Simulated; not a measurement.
# Simulated STM of Pd(110)-(1x2)-Cl, hollow site, part 4 of 4

Aim: Tersoff-Hamann images and vacuum spectra of Pd(110)-(1x2)-Cl, hollow site.

Plane-wave DFT, PBE-D3(BJ), built-in PAW (the session's first sound run).

So far, work function, upper face (eV): step 2 (relaxing the slab, PBE D3(BJ)) 5.21; step 3 (images and spectra, PBE D3(BJ)) 5.22; step 4 (another functional: hamiltonian.xc = "lda") 5.55; step 5 (another functional: hamiltonian.xc = "r2scan") 5.34.

## 6. A changed input

This step: plane-wave DFT, PBE-D3(BJ), built-in PAW; Tersoff-Hamann images.

A run with a changed input: it repeats the earlier run that gave the images with kpoints.mp_grid.grid from [8, 22, 1] to [2, 6, 1]; its output block differs too.

input.yaml

```yaml
crystal:
  lattice:
    - [7.78, 0.0, 0.0]
    - [0.0, 2.7506453788, 0.0]
    - [0.0, 0.0, 23.106176284]
  atoms:
    - { symbol: Pd, position: [0.0, 0.0, 0.3678670108] }
    - { symbol: Pd, position: [0.5, 0.0, 0.3678670108] }
    - { symbol: Pd, position: [0.25, 0.5, 0.4273888751] }
    - { symbol: Pd, position: [0.75, 0.5, 0.4273888751] }
    - { symbol: Pd, position: [-0.0066627579, 0.0, 0.4875197008] }
    - { symbol: Pd, position: [0.5066627579, 0.0, 0.4875197008] }
    - { symbol: Pd, position: [0.25, 0.5, 0.5437145513] }
    - { symbol: Pd, position: [0.75, 0.5, 0.5527409418] }
    - { symbol: Pd, position: [-0.0008807562, 0.0, 0.6083333407] }
    - { symbol: Pd, position: [0.5008807562, 0.0, 0.6083333407] }
    - { symbol: Cl, position: [0.25, 0.5, 0.6593099486] }
kpoints:
  mp_grid: { grid: [2, 6, 1] }
hamiltonian:
  xc: pbe
  dispersion: d3bj
scf:
  occupations: { method: fermi_dirac, width: 0.05 }
  convergence: { dr2_threshold: 1.0e-09 }
  n_extra_bands: 23
efield:
  axis: 3
  dipole_correction: true
  ramp_position: 0.97
  ramp_width: 0.06
output:
  band_densities: [{ e_range: [-0.7, 0] }, { e_range: [0, 0.7] }]
  write_potential: true
  write_density: true
  volumetric_format: npy
```

The run is started by

```bash
> dft run input.yaml --threads 4 --pin off --max-ram 6144MiB --backend cpu --events-out ev --progress --plain --runs-dir out
```

Numbers of over 12 decimals in the logs are rounded to 6 here.

What it wrote:

```text
[...]
Crystal: 11 atoms, lattice volume = 494.473 Å³
Basis set: ecut = 420 eV, 9687 PW (Γ)
Bands: 117, of which v1, the nominal top of the filled ones, is band 94 counted from 1 (93 counted from 0)
Symmetry: 4 space group operations
[...]
k-points: 8 of 12
[...]
SCF iter   1: F=—  HF=-70809.445110 eV  |F-HF|=—  |Δ(HF+E_count)|=         —  Δρ=8.33e-3  dr2=2.09e0  ethr=1.77e-3  p=-0.045 e·Å  D=-1.66e-2 V/Å  ΔV_dip=0.38 eV  dr2_dipole=4.74e-1  V_vac-E_F(+/−)=4.95/4.56 eV  ⟨swp⟩=8.9  Hψ=4479  notcnv=0  defer=42
[...]
SCF iter  15: F=-70809.396870 eV  HF=-70809.396870 eV  |F-HF|=2.91e-11  |Δ(HF+E_count)|=   3.29e-9  Δρ=1.73e-7  dr2=2.78e-10  ethr=1.00e-12  p=-0.049 e·Å  D=-1.80e-2 V/Å  ΔV_dip=0.41 eV  dr2_dipole=2.93e-12  V_vac-E_F(+/−)=5.24/4.83 eV  ⟨swp⟩=17.4  Hψ=4006  notcnv=0
SCF 1 converged in 15 iterations: F = -70809.396870 eV  dr2 = 2.78e-10
[...]
SCF converged after 15 iterations
Free energy (F): -70809.396870 eV
[...]
Internal energy: -70809.209498 eV  (E = F + TS)
E sigma→0 (E₀):  -70809.303184 eV
Entropy (-TS):   -0.187372 eV (-17.034 meV/atom)
Fermi energy:    2.810759 eV
Dipole field:    D = -0.017962 V/Å  (p = -0.049083 e·Å, saw-weighted, corrected)
Work function:   Φ+ = 5.2430 eV   Φ− = 4.8279 eV
[...]
--- Band table (eV; the first three rows and the last of 8) ---
  k-point 0: bands = [... 90 lower, 2.6208, 2.6667, 2.6820, 2.7248, 2.7715, 2.8533, 3.0141, 3.1209, ... 19 higher]
  k-point 1: bands = [... 90 lower, 2.3862, 2.4475, 2.4724, 2.7116, 2.7499, 2.9927, 3.3577, 3.4215, ... 19 higher]
  k-point 2: bands = [... 90 lower, 2.5241, 2.5407, 2.6663, 2.9186, 3.0013, 3.1146, 4.4545, 4.4800, ... 19 higher]
  k-point 7: bands = [... 90 lower, 2.9495, 2.9627, 2.9722, 3.0068, 5.4492, 5.4856, 5.5032, 5.5244, ... 19 higher]
--- Band densities, each state counted as filled ---
  window                                       electrons  max residual (eV)  cut levels
  e_range: [-0.7, 0]                           18.833333             2.8e-6           0
  e_range: [0, 0.7]                             6.500000             1.5e-4           0
```

Run time: 12 s. Hardware: 4 threads of Intel Xeon Platinum 8488C (Sapphire Rapids), shared host; peak memory 1.5 GiB; 46 s of CPU time.

```csv
quantity,this run,earlier run,difference
"work function, upper face (eV)",5.243,5.223,0.020
"work function, lower face (eV)",4.828,4.805,0.023
dipole along the normal (e·Å),-0.04908,-0.04949,4.0e-4
decay constant at -0.7 V (Å⁻¹),1.305,1.319,-0.014
"corrugation at -0.7 V, setpoint from 3 Å (Å)",1.044,1.045,-0.0019
decay constant at +0.7 V (Å⁻¹),1.259,1.212,0.048
"corrugation at +0.7 V, setpoint from 3 Å (Å)",0.5735,0.5775,-0.0040
```

What moves beyond 0.01 in its unit (for the dipole 0.5 % and 5e-5 e·Å, for corrugations under 0.1 Å a tenth of their size): decay constant at +0.7 V (+0.0476 Å⁻¹), work function, lower face (+0.0233 eV), work function, upper face (+0.0199 eV), dipole along the normal (+0.000403 e·Å) and decay constant at -0.7 V (-0.0139 Å⁻¹).

The change shows in the results, which are not taken further.

## 7. The same run with other settings

Another changed input: it repeats the earlier run that gave the images with kpoints.mp_grid.grid from [8, 22, 1] to [5, 15, 1] and basis.ecutwfc to 33.1 Ry; its output block differs too.

input.yaml: that of step 6 with these lines changed.

```diff
@@ -18,3 +18,3 @@
 kpoints:
-  mp_grid: { grid: [2, 6, 1] }
+  mp_grid: { grid: [5, 15, 1] }
 hamiltonian:
@@ -36 +36,3 @@
   volumetric_format: npy
+basis:
+  ecutwfc: "33.1 Ry"
```

What it wrote:

```text
[...]
Crystal: 11 atoms, lattice volume = 494.473 Å³
Basis set: ecut = 450.348442 eV, 10797 PW (Γ)
Bands: 117, of which v1, the nominal top of the filled ones, is band 94 counted from 1 (93 counted from 0)
Symmetry: 4 space group operations
[...]
k-points: 24 of 75
[...]
SCF iter   1: F=—  HF=-70809.443643 eV  |F-HF|=—  |Δ(HF+E_count)|=         —  Δρ=8.29e-3  dr2=2.50e0  ethr=1.77e-3  p=-0.045 e·Å  D=-1.66e-2 V/Å  ΔV_dip=0.38 eV  dr2_dipole=6.74e-1  V_vac-E_F(+/−)=4.94/4.56 eV  ⟨swp⟩=8.1  Hψ=13150  notcnv=0  defer=146
[...]
SCF iter  15: F=-70809.398127 eV  HF=-70809.398127 eV  |F-HF|=5.68e-10  |Δ(HF+E_count)|=   3.77e-9  Δρ=1.65e-7  dr2=3.05e-10  ethr=1.00e-12  p=-0.049 e·Å  D=-1.79e-2 V/Å  ΔV_dip=0.41 eV  dr2_dipole=1.86e-14  V_vac-E_F(+/−)=5.22/4.81 eV  ⟨swp⟩=17.3  Hψ=11632  notcnv=0
SCF 1 converged in 15 iterations: F = -70809.398127 eV  dr2 = 3.05e-10
[...]
SCF converged after 15 iterations
Free energy (F): -70809.398127 eV
[...]
Internal energy: -70809.196388 eV  (E = F + TS)
E sigma→0 (E₀):  -70809.297257 eV
Entropy (-TS):   -0.201738 eV (-18.340 meV/atom)
Fermi energy:    2.827713 eV
Dipole field:    D = -0.017929 V/Å  (p = -0.048993 e·Å, saw-weighted, corrected)
Work function:   Φ+ = 5.2235 eV   Φ− = 4.8092 eV
[...]
--- Band table (eV; the first three rows and the last of 24) ---
  k-point 0: bands = [... 90 lower, 2.6243, 2.6857, 2.6927, 2.7368, 2.7880, 2.8803, 3.0354, 3.1321, ... 19 higher]
  k-point 1: bands = [... 90 lower, 2.4990, 2.5058, 2.5761, 2.7750, 2.8188, 2.9696, 2.9822, 3.0256, ... 19 higher]
  k-point 2: bands = [... 90 lower, 2.3781, 2.4630, 2.5176, 2.7094, 2.7646, 2.9615, 3.1777, 3.2729, ... 19 higher]
  k-point 23: bands = [... 90 lower, 2.9262, 2.9386, 2.9532, 2.9945, 4.7878, 4.8557, 5.9904, 6.1199, ... 19 higher]
--- Band densities, each state counted as filled ---
  window                                       electrons  max residual (eV)  cut levels
  e_range: [-0.7, 0]                           18.613333             4.1e-6           0
  e_range: [0, 0.7]                             5.466667             1.9e-4           0
```

It took 43 s on 4 threads; peak memory 2.5 GiB; 2.8 min of CPU time.

```csv
quantity,this run,earlier run,difference
"work function, upper face (eV)",5.223,5.223,4.0e-4
"work function, lower face (eV)",4.809,4.805,0.0046
dipole along the normal (e·Å),-0.04899,-0.04949,4.9e-4
decay constant at -0.7 V (Å⁻¹),1.317,1.319,-0.0017
"corrugation at -0.7 V, setpoint from 3 Å (Å)",1.043,1.045,-0.0023
decay constant at +0.7 V (Å⁻¹),1.219,1.212,0.0070
"corrugation at +0.7 V, setpoint from 3 Å (Å)",0.6599,0.5775,0.082
```

What moves beyond 0.01 in its unit (for the dipole 0.5 % and 5e-5 e·Å, for corrugations under 0.1 Å a tenth of their size): corrugation at +0.7 V, setpoint from 3 Å (+0.0824 Å) and dipole along the normal (+0.000492 e·Å).

The change shows in the results, which are not taken further.

## 8. Outcome

```
work function                                                       : 5.22 eV
filled states, sample bias -0.2 V, setpoint the mean density at 3 Å : corrugation 1.6 Å, highest over Cl
filled states, sample bias -0.2 V, setpoint the mean density at 5 Å : corrugation 1.0 Å, highest over Cl
filled states, sample bias -0.7 V, setpoint the mean density at 3 Å : corrugation 1.0 Å, highest over Cl
filled states, sample bias -0.7 V, setpoint the mean density at 5 Å : corrugation 0.69 Å, highest over Cl
filled states, sample bias -1.5 V, setpoint the mean density at 3 Å : corrugation 0.94 Å, highest over Cl
filled states, sample bias -1.5 V, setpoint the mean density at 5 Å : corrugation 0.64 Å, highest over Cl
empty states, sample bias +0.2 V, setpoint the mean density at 3 Å  : corrugation 1.5 Å, highest over Cl
empty states, sample bias +0.2 V, setpoint the mean density at 5 Å  : corrugation 1.0 Å, highest over Cl
empty states, sample bias +0.7 V, setpoint the mean density at 3 Å  : corrugation 0.58 Å, highest over Cl
empty states, sample bias +0.7 V, setpoint the mean density at 5 Å  : corrugation 0.25 Å, highest over Cl
empty states, sample bias +1.5 V, setpoint the mean density at 3 Å  : corrugation 0.42 Å, highest over Cl
empty states, sample bias +1.5 V, setpoint the mean density at 5 Å  : corrugation 0.21 Å, highest over Cl
```

In words: The bright spots lie over Cl in the filled states and over Cl in the empty states, with corrugations from 0.21 to 1.6 Å. Between 3 and 5 Å the density falls as exp(−2κz) with κ from 1.14 to 1.35 Å⁻¹, so the current drops by a factor of 9.7 to 15 per ångström. The Tersoff-Hamann model takes an s-wave tip and leaves out forces between tip and sample. The in-plane cell was held at the value typed in, not relaxed. Spin-orbit coupling is left out, which matters for the bands of elements this heavy.

[Logs are printed without paths, hosts, clocks, repeated set-up lines and the standing remarks that a program may print on its own settings, such as how far it seeks lower states.]

[Hosts, paths, dates, database ids (printed as entryN), source tags and the programs' standing remarks are cut or masked in the printed files.]
